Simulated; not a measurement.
# Magnetic state of 1 ML Ni on Cu(001), 2 substrate layers from several starts

Wanted: the moments of 1 ML Ni on Cu(001), 2 substrate layers and the energy of each order that was tried.

Method: PBE; plane-wave spin-polarised DFT, collinear, PAW, self-consistent single point; PAW set soft_1.

## (1) Starting point

The cell holds 3 atoms: 2 Cu and 1 Ni. Cell: a = 2.556 Å, b = 2.556 Å, c = 17.561 Å, α = 90.0°, β = 90.0°, γ = 90.0°. pseudomorphic film on the measured substrate lattice, hard-sphere layer spacings, unrelaxed, 14 A of vacuum. Vacuum lies along c.

As a file:

```cif
data_structure
_symmetry_space_group_name_H-M 'P 1'
_symmetry_Int_Tables_number 1
_cell_length_a 2.5562
_cell_length_b 2.5562
_cell_length_c 17.5607
_cell_angle_alpha 90.000
_cell_angle_beta 90.000
_cell_angle_gamma 90.000
_cell_volume 114.74
loop_
_atom_site_label
_atom_site_type_symbol
_atom_site_fract_x
_atom_site_fract_y
_atom_site_fract_z
_atom_site_occupancy
Cu1 Cu 0.00000 0.00000 0.39862 1
Cu2 Cu 0.50000 0.50000 0.50155 1
Ni3 Ni 0.00000 0.00000 0.60138 1
```

## (2) Order 1, typed as ferro +

The first start has every moment pointing the same way.

input.yaml reads:

```yaml
crystal:
  lattice:
    - [2.556191, 0.0, 0.0]
    - [0.0, 2.556191, 0.0]
    - [0.0, 0.0, 17.560711]
  atoms:
    - { symbol: Cu, position: [0.0, 0.0, 0.398617] }
    - { symbol: Cu, position: [0.5, 0.5, 0.501546] }
    - { symbol: Ni, position: [0.0, 0.0, 0.601383], spin: 1.0 }
magnetization:
  spin_polarized: true
kpoints:
  mp_grid: { grid: [14, 14, 1] }
hamiltonian:
  xc: pbe
  pseudopotentials: { kind: paw, paw: { folder: soft_1 } }
scf:
  occupations: { method: fermi_dirac, width: 0.05 }
  lower_state_search: "off"
checkpoint:
  write: ground.run
  compress: false
  write_wavefunctions: false
  write_every: 100000
```

Run with:

```
> dft run input.yaml --threads 4 --pin off --max-ram 8192MiB --backend cpu --events-out ev --progress --plain --runs-dir out
```

Numbers of over 12 decimals in the logs are rounded to 6 here.

The program printed:

```text
Engine: dft, aarch64-unknown-linux-gnu
Pseudopotentials: kind: paw
Pseudopotential: Cu, paw, valence charge 19, recommended cutoff 420 eV (normal), soft_1/Cu.paw
Pseudopotential: Ni, paw, valence charge 18, recommended cutoff 420 eV (normal), soft_1/Ni.paw
Functional definition: PBE
  parameter kappa = 0.804
  parameter beta = 0.066725
  exchange = pbe_x(kappa = kappa, mu = beta*pi^2/3)
  correlation = pbe_c(beta = beta)
Crystal: 3 atoms, lattice volume = 114.744 Å³
Basis set: ecut = 420 eV, 2247 PW (Γ)
Bands: 35, of which v1, the nominal top of the filled ones, is band 28 counted from 1 (27 counted from 0)
Symmetry: 8 space group operations
Space group: P4mm (ITA 99), of the structure as read, at distance tolerance 4.9e-5 Å
Magnetic group: BNS 99.163 (UNI 823), of the structure as read, at distance tolerance 4.9e-5 Å
k-points: 36 of 196
Non-local potential: Cu, projectors of the file, l = 0: 3, l = 1: 2, l = 2: 3, l = 3: 1
Non-local potential: Ni, projectors of the file, l = 0: 3, l = 1: 2, l = 2: 3, l = 3: 1
PAW form: soft (Blöchl's): semilocal exchange-correlation on the pseudo side does not see the compensation charge
PAW one-centre angular grid: Cu, 590 points (default); XC on 64 Gauss nodes
PAW one-centre angular grid: Ni, 590 points (default); XC on 64 Gauss nodes
Initial density: superposition of atomic densities (neutral atoms: chi_scale 0, normalization atom)
Starting moments: Σ|m| = 1 μB on 1 of 3 sites
Initial wavefunctions: pseudopotential atomic-orbital guess
Functional: x = pbe(κ = 0.804, μ = 0.219515), c = pbe(β = 0.066725)
SCF iter   1: F=—  HF=-19095.032667 eV  |F-HF|=—  |Δ(HF+E_count)|=         —  Δρ=1.56e-1 (↑1.12e-1 ↓1.56e-1)  dr2=1.07e2  dr2_m=1.70e0  M=0.055 μB ∫|m|=0.099 μB  β_m=0.30  ethr=3.10e-3  ⟨swp⟩=8.8  Hψ=12028  notcnv=0  defer=1
preconditioner: auto → LDOS  [metal: Δε(μ)=0.003 eV  Ē_g=7.945 eV  σ=0.050 eV  W_gap=0.02  n_scr=12 (ndim 8)  ℏωp=19.6 eV  f_vac=0.613  D(μ)=6.44/eV (n_scr^D=60)]
spin=Collinear: LDOS preconditioning applied to the charge; magnetization (m = ρ↑ − ρ↓) channel mixes plain (no charge-response kernel on spin).
SCF iter   2: F=—  HF=-19089.781991 eV  |F-HF|=—  |Δ(HF+E_count)|=    5.25e0  Δρ=6.02e-2 (↑4.69e-2 ↓6.02e-2)  dr2=8.79e0  dr2_m=6.25e-2  M=0.822 μB ∫|m|=0.865 μB  β_m=1.00  ethr=3.10e-3  ⟨swp⟩=3.3  Hψ=6253  notcnv=0  defer=107
SCF iter   3: F=—  HF=-19088.729030 eV  |F-HF|=—  |Δ(HF+E_count)|=    1.05e0  Δρ=4.86e-2 (↑1.56e-2 ↓4.86e-2)  dr2=6.67e0  dr2_m=5.44e-1  M=0.255 μB ∫|m|=0.382 μB  β_m=0.30  ethr=3.10e-3  ⟨swp⟩=2.4  Hψ=5417  notcnv=0  defer=111
SCF iter   4: F=—  HF=-19088.527642 eV  |F-HF|=—  |Δ(HF+E_count)|=   2.01e-1  Δρ=1.68e-2 (↑1.59e-2 ↓1.68e-2)  dr2=1.41e0  dr2_m=3.99e-2  M=0.493 μB ∫|m|=0.585 μB  β_m=0.30  ethr=3.10e-3  ⟨swp⟩=2.2  Hψ=4015  notcnv=0  defer=118
SCF iter   5: F=—  HF=-19088.460173 eV  |F-HF|=—  |Δ(HF+E_count)|=   6.75e-2  Δρ=1.77e-2 (↑7.45e-3 ↓1.77e-2)  dr2=1.13e0  dr2_m=3.10e-2  M=0.724 μB ∫|m|=0.785 μB  β_m=1.00  ethr=2.53e-3  ⟨swp⟩=2.0  Hψ=3083  notcnv=0  defer=125
SCF iter   6: F=—  HF=-19088.447353 eV  |F-HF|=—  |Δ(HF+E_count)|=   1.28e-2  Δρ=1.81e-2 (↑5.01e-3 ↓1.81e-2)  dr2=4.56e-1  dr2_m=9.63e-2  M=0.486 μB ∫|m|=0.583 μB  β_m=0.30  ethr=2.02e-3  ⟨swp⟩=2.0  Hψ=3078  notcnv=0  defer=125
SCF iter   7: F=—  HF=-19088.448277 eV  |F-HF|=—  |Δ(HF+E_count)|=   9.24e-4  Δρ=3.62e-3 (↑3.62e-3 ↓1.95e-3)  dr2=8.76e-2  dr2_m=1.07e-3  M=0.619 μB ∫|m|=0.699 μB  β_m=0.30  ethr=8.15e-4  ⟨swp⟩=2.1  Hψ=3125  notcnv=0  defer=122
SCF iter   8: F=—  HF=-19088.453272 eV  |F-HF|=—  |Δ(HF+E_count)|=   5.00e-3  Δρ=3.40e-3 (↑2.09e-3 ↓3.40e-3)  dr2=6.28e-3  dr2_m=7.69e-3  M=0.569 μB ∫|m|=0.658 μB  β_m=0.30  ethr=1.57e-4  ⟨swp⟩=2.6  Hψ=3367  notcnv=0  defer=121
Mixer restart at iter 8: flushing history
spin-set hold released at iteration 8 (site moments contracting): the magnetisation degrees of freedom join the quasi-Newton model from the next iteration; the mixer history was flushed
SCF iter   9: F=—  HF=-19088.455358 eV  |F-HF|=—  |Δ(HF+E_count)|=   2.09e-3  Δρ=2.87e-3 (↑1.28e-3 ↓2.87e-3)  dr2=6.83e-3  dr2_m=4.39e-3  M=0.565 μB ∫|m|=0.655 μB  β_m=0.65  ethr=1.12e-5  ⟨swp⟩=1.9  Hψ=3383  notcnv=0  defer=121
[...]
SCF iter  13: F=—  HF=-19088.457445 eV  |F-HF|=—  |Δ(HF+E_count)|=   5.08e-5  Δρ=2.32e-4 (↑1.21e-4 ↓2.32e-4)  dr2=1.72e-5  dr2_m=2.84e-5  M=0.572 μB ∫|m|=0.664 μB  β_m=0.70  ethr=1.89e-7  ⟨swp⟩=2.0  Hψ=3698  notcnv=0  defer=121
SCF iter  14: F=—  HF=-19088.457497 eV  |F-HF|=—  |Δ(HF+E_count)|=   5.21e-5  Δρ=2.66e-4 (↑2.17e-4 ↓2.66e-4)  dr2=1.50e-4  dr2_m=2.58e-6  M=0.575 μB ∫|m|=0.668 μB  β_m=0.57  ethr=3.07e-8  ⟨swp⟩=2.7  Hψ=5164  notcnv=0  defer=121
SCF iter  15: F=—  HF=-19088.457470 eV  |F-HF|=—  |Δ(HF+E_count)|=   2.71e-5  Δρ=7.11e-5 (↑5.85e-5 ↓7.11e-5)  dr2=9.08e-6  dr2_m=7.56e-7  M=0.578 μB ∫|m|=0.672 μB  β_m=0.54  ethr=3.07e-8  ⟨swp⟩=2.2  Hψ=4631  notcnv=0  defer=121
SCF iter  16: F=—  HF=-19088.457481 eV  |F-HF|=—  |Δ(HF+E_count)|=   1.14e-5  Δρ=6.84e-5 (↑3.46e-5 ↓6.84e-5)  dr2=1.00e-5  dr2_m=7.30e-7  M=0.579 μB ∫|m|=0.673 μB  β_m=0.62  ethr=1.62e-8  ⟨swp⟩=2.1  Hψ=4478  notcnv=0  defer=121
SCF iter  17: F=—  HF=-19088.457486 eV  |F-HF|=—  |Δ(HF+E_count)|=   5.31e-6  Δρ=1.49e-5 (↑1.25e-5 ↓1.49e-5)  dr2=4.56e-7  dr2_m=5.88e-8  M=0.579 μB ∫|m|=0.673 μB  β_m=0.64  ethr=1.62e-8  ⟨swp⟩=1.6  Hψ=2557  notcnv=0  defer=121
iter 18 did not close the SCF: its close was put off for a magnetic moment that had not settled (scf_convergence_deferred on its scf_iter line)
SCF iter  18: F=-19088.457487 eV  HF=-19088.457487 eV  |F-HF|=1.35e-7  |Δ(HF+E_count)|=   6.18e-7  Δρ=3.40e-6 (↑2.60e-6 ↓3.40e-6)  dr2=1.77e-8  dr2_m=5.55e-9  M=0.579 μB ∫|m|=0.673 μB  β_m=0.74  ethr=1.79e-10  ⟨swp⟩=1.9  Hψ=7602  notcnv=0
iter 19 met the thresholds in force, and the SCF goes on: an eigenvalue changes by 0.59 meV, over its tolerance of 0.50 meV (output.eigenvalues, Limitations)
SCF iter  19: F=-19088.457487 eV  HF=-19088.457487 eV  |F-HF|=4.87e-9  |Δ(HF+E_count)|=   1.50e-7  Δρ=2.32e-6 (↑1.55e-6 ↓2.32e-6)  dr2=8.55e-9  dr2_m=1.45e-9  M=0.579 μB ∫|m|=0.673 μB  β_m=0.84  ethr=3.16e-11  ⟨swp⟩=1.1  Hψ=6418  notcnv=0
SCF iter  20: F=-19088.457487 eV  HF=-19088.457487 eV  |F-HF|=3.19e-9  |Δ(HF+E_count)|=   2.99e-9  Δρ=1.48e-6 (↑8.01e-7 ↓1.48e-6)  dr2=4.07e-9  dr2_m=4.61e-10  M=0.579 μB ∫|m|=0.673 μB  ethr=1.53e-11  ⟨swp⟩=1.0  Hψ=6272  notcnv=0
SCF 1 converged in 20 iterations: F = -19088.457487 eV  dr2 = 4.07e-9
  greatest PAW one-centre occupation: 1.001 electrons in one spin orbital (limit 2), on the Ni atom at site 2 (counted from 0), in its partial waves of l = 1
SCF converged after 20 iterations
an eigenvalue changed by more than its tolerance at an iteration that met the thresholds in force, so the SCF went on 1 time: the last check found none over its tolerance
Magnetization: 0.5788 μB (28.2894 up, 27.7106 down)
Absolute magnetization: 0.6742 μB (∫|ρ↑−ρ↓|, with the PAW one-centre terms)
Spin contamination: 0.0215 ħ² per cell (⟨S²⟩ above its minimum at these occupations)
Per-site moments (μB) at R_I (Å): [(-0.00312293, 1.0544287875), (0.017062, 1.038714), (0.593519, 1.038714)]
Free energy (F): -19088.457487 eV
Harris-Foulkes:  -19088.457487 eV  (|F-HF|=3.19e-9)
Internal energy: -19088.423144 eV  (E = F + TS)
E sigma→0 (E₀):  -19088.440316 eV
Entropy (-TS):   -0.034343 eV (-11.448 meV/atom)
Fermi energy:    1.775676 eV
--- Per-component energies (eV) ---
  E_band       = -1841.768956
  E_kinetic    = 859.665315
  E_local      = -75912.816077  (includes V_loc(G=0)·N_el)
  E_nonlocal   = 1670.141238
  E_hartree    = 36977.674979
  E_xc         = -246.830430
  E_vxc        = -318.251904  (∫ρ·V_xc dr)
  E_paw        = -5294.351798  (= ΣΔE_a)
  E_vpaw       = -2095.861516  (= ΣTr[D̂ρ^β])
  E_aug_tail   = 0.002883  (compensation charges beyond the density's cutoff)
  E_ewald      = 22858.090746
  E_smearing   = -0.034343  (= −TS)
  E_closure    = -0.000000  (closes the sum)
  Σ components = -19088.457487   (vs F -19088.457487, Δ=0.00e0)
```

Run time: 17 s. Hardware: 4 threads of Arm Neoverse V1, shared host; peak memory 0.41 GiB.

Reading the cycles: dr2 is the Hartree energy of the density residual (eV), the measure of convergence; HF is the Harris–Foulkes estimate of the energy, which meets the free energy F at convergence.

Site moment by atom:

| atom | site moment (μB) |
| --- | --- |
| Cu1 | -0.003 |
| Cu2 | 0.017 |
| Ni3 | 0.594 |

The run ends ferromagnetic, with moments up to 0.594 μB.

## (3) Run 2 (antiferro q=(1/2,1/2,0) +−)

Wavevectors q are in fractions of the reciprocal vectors of the first cell as typed.

Now an order with opposed moments, at the same cutoff and smearing.

The cell is doubled to 6 atoms to hold this order.

input.yaml, the sections that differ from step 2:

```yaml
crystal:
  lattice:
    - [5.112382, 0.0, 0.0]
    - [2.556191, 2.556191, 0.0]
    - [0.0, 0.0, 17.560711]
  atoms:
    - { symbol: Cu, position: [0.0, 0.0, 0.398617] }
    - { symbol: Cu, position: [0.5, 0.0, 0.398617] }
    - { symbol: Cu, position: [0.0, 0.5, 0.501546] }
    - { symbol: Cu, position: [0.5, 0.5, 0.501546] }
    - { symbol: Ni, position: [0.0, 0.0, 0.601383], spin: 1.0 }
    - { symbol: Ni, position: [0.5, 0.0, 0.601383], spin: -1.0 }
kpoints:
  mp_grid: { grid: [7, 14, 1] }
# magnetization, hamiltonian, scf, checkpoint: as in step 2
```

The program printed:

```text
[...]
Crystal: 6 atoms, lattice volume = 229.487 Å³
Basis set: ecut = 420 eV, 4451 PW (Γ)
Bands: 69, of which v1, the nominal top of the filled ones, is band 56 counted from 1 (55 counted from 0)
[... 1 set-up line as in the run before ...]
[...]
k-points: 20 of 98
[...]
Starting moments: Σ|m| = 2 μB on 2 of 6 sites
Starting magnetic order: antiferromagnet; a translation exchanges its spin sublattices: spin-degenerate at every k-point
[...]
SCF iter   1: F=—  HF=-38190.077638 eV  |F-HF|=—  |Δ(HF+E_count)|=         —  Δρ=1.35e-1 (↑1.35e-1 ↓1.35e-1)  dr2=2.12e2  dr2_m=3.30e0  M=0.000 μB ∫|m|=0.197 μB  β_m=0.30  ethr=3.10e-3  ⟨swp⟩=8.3  Hψ=6056  notcnv=0  defer=17
[...]
SCF iter  22: F=-38176.881921 eV  HF=-38176.881921 eV  |F-HF|=4.53e-9  |Δ(HF+E_count)|=   2.76e-8  Δρ=4.47e-7 (↑4.45e-7 ↓4.47e-7)  dr2=1.66e-9  dr2_m=4.08e-11  M=0.000 μB ∫|m|=0.000 μB  ethr=4.47e-12  ⟨swp⟩=1.0  Hψ=2901  notcnv=0
WARN: the starting moments were not kept: the SCF closed with an absolute magnetisation of 4.8e-5 μB, where they sum to 2 μB in size (2 sites). That is at most 0.1 of that sum. Measured as dr2_m measures the in/out step, that magnetisation stands 1.9e-9 eV from none, at or under the dr2_threshold of 1.0e-7 eV: it is no larger than a step whose dr2_m would equal this threshold. The system may hold no moment; this SCF  [...]
SCF 1 converged in 22 iterations: F = -38176.881921 eV  dr2 = 1.66e-9
[...]
SCF converged after 22 iterations
Magnetization: 0.0000 μB (56.0000 up, 56.0000 down)
Absolute magnetization: 0.0000 μB (∫|ρ↑−ρ↓|, with the PAW one-centre terms)
[...]
Per-site moments (μB) at R_I (Å): [(-6.356185736655232e-7, 1.0544287875), (6.356185736655225e-7, 1.0544287875), (1.1715272588009932e-17, 1.038714), (-1.1714738526554527e-17, 1.038714), (-1.9858825890813616e-5, 1.038714), (1.9858825890813616e-5, 1.038714)]
Free energy (F): -38176.881921 eV
[...]
Internal energy: -38176.810762 eV  (E = F + TS)
E sigma→0 (E₀):  -38176.846342 eV
Entropy (-TS):   -0.071159 eV (-11.860 meV/atom)
Fermi energy:    1.737922 eV
[...]
```

Run time: 19 s. Hardware: 4 threads; peak memory 0.69 GiB.

The site moment vanishes on all atoms.

The run ends non-magnetic by the rule used here (no moment over 0.15 μB; the largest is 0.000), 5.51 meV an atom above the first run in free energy.

## (4) Start 3: antiferro q=(0,1/2,0) +−

The density is converged from the given moments; the state reached depends on that start.

This order needs a doubled cell of 6 atoms.

This run holds the same structure in another cell (a 5.112 → 2.556 Å, b 3.615 → 5.112 Å, γ 45.0 → 90.0°).

input.yaml, the sections that differ from step 3:

```yaml
crystal:
  lattice:
    - [2.556191, 0.0, 0.0]
    - [0.0, 5.112382, 0.0]
    - [0.0, 0.0, 17.560711]
  atoms:
    - { symbol: Cu, position: [0.0, 0.0, 0.398617] }
    - { symbol: Cu, position: [0.0, 0.5, 0.398617] }
    - { symbol: Cu, position: [0.5, 0.25, 0.501546] }
    - { symbol: Cu, position: [0.5, 0.75, 0.501546] }
    - { symbol: Ni, position: [0.0, 0.0, 0.601383], spin: 1.0 }
    - { symbol: Ni, position: [0.0, 0.5, 0.601383], spin: -1.0 }
kpoints:
  mp_grid: { grid: [14, 7, 1] }
# magnetization, hamiltonian, scf, checkpoint: as in step 3
```

The program printed:

```text
[...]
Crystal: 6 atoms, lattice volume = 229.487 Å³
Basis set: ecut = 420 eV, 4483 PW (Γ)
Bands: 69, of which v1, the nominal top of the filled ones, is band 56 counted from 1 (55 counted from 0)
Symmetry: 4 space group operations
[...]
k-points: 32 of 98
[...]
Starting moments: Σ|m| = 2 μB on 2 of 6 sites
[...]
Per-site moments (μB) at R_I (Å): [(-0.00381951, 1.0544287875), (0.00381951, 1.0544287875), (5.024308275536891e-18, 1.038714), (4.352492034356023e-19, 1.038714), (0.309600, 1.038714), (-0.309600, 1.038714)]
Free energy (F): -38176.885981 eV
[...]
Internal energy: -38176.819518 eV  (E = F + TS)
E sigma→0 (E₀):  -38176.852750 eV
Entropy (-TS):   -0.066463 eV (-11.077 meV/atom)
Fermi energy:    1.748751 eV
[...]
[key lines of the parts left out:]
SCF converged after 23 iterations
Magnetization: 0.0000 μB (56.0000 up, 56.0000 down)
```

Elapsed: 29 s, on 4 threads; peak memory 0.85 GiB; 1.9 min of CPU time.

Site moment by atom:

| atom | site moment (μB) |
| --- | --- |
| Cu1 | -0.004 |
| Cu2 | 0.004 |
| Cu3 | 0.000 |
| Cu4 | 0.000 |
| Ni5 | 0.310 |
| Ni6 | -0.310 |

The run ends antiferromagnetic, with moments up to 0.310 μB, 4.83 meV an atom above the first run in free energy.

## (5) Ranking

Lowest of the starts tried; no proof of the ground state; «order kept» is no where a typed moment turned over or fell under 0.15 μB. Ranking, by row:

| typed order | final state | order kept | energy over the lowest (meV an atom) | energy (meV a magnetic atom) | largest moment (μB) | net moment (μB a cell) | atoms |
| --- | --- | --- | --- | --- | --- | --- | --- |
| ferro + | ferromagnetic | yes | 0 | 0 | 0.594 | 0.579 | 3 |
| antiferro q=(0,1/2,0) +- | antiferromagnetic | yes | 4.832 | 14.5 | 0.31 | 0 | 6 |
| antiferro q=(1/2,1/2,0) +- | non-magnetic | no | 5.509 | 16.53 | 0 | 0 | 6 |

## (6) Outcome

```
lowest state found                : ferromagnetic (typed ferro +)
largest site moment in that state : 0.594 μB
net moment a cell in that state   : 0.58 μB
next state                        : antiferromagnetic, 14.5 meV a magnetic atom higher
```

What this shows: Of the runs that finished, the ferromagnetic state from the start «ferro +» lies lowest, with moments up to 0.594 μB, 14 meV a magnetic atom below the next, an antiferromagnetic state. 1 of 3 starts lost or turned typed moments, so their energies belong to the state reached, not the one typed.

To bear in mind: Only free energies at a smearing of 0.05 eV are compared; with states at the Fermi level the differences shift at zero width. Only 3 distinct end states were reached, which is no proof of the ground state: further patterns and wavevectors are not in the ranking. The program's own search for lower states was off in the run that this rests on.

[Logs and program files are shortened in this print: banners, set-up blocks, solver, clock and traceback lines can be left out without a mark of their own.]

[Logs are printed without paths, hosts, clocks, repeated set-up lines and the standing remarks that a program may print on its own settings, such as how far it seeks lower states.]

[Hosts, paths, dates, database ids (printed as entryN), source tags and the programs' standing remarks are cut or masked in the printed files.]

[Where a cell is said to come from a database of computed structures, the database is the Materials Project.]
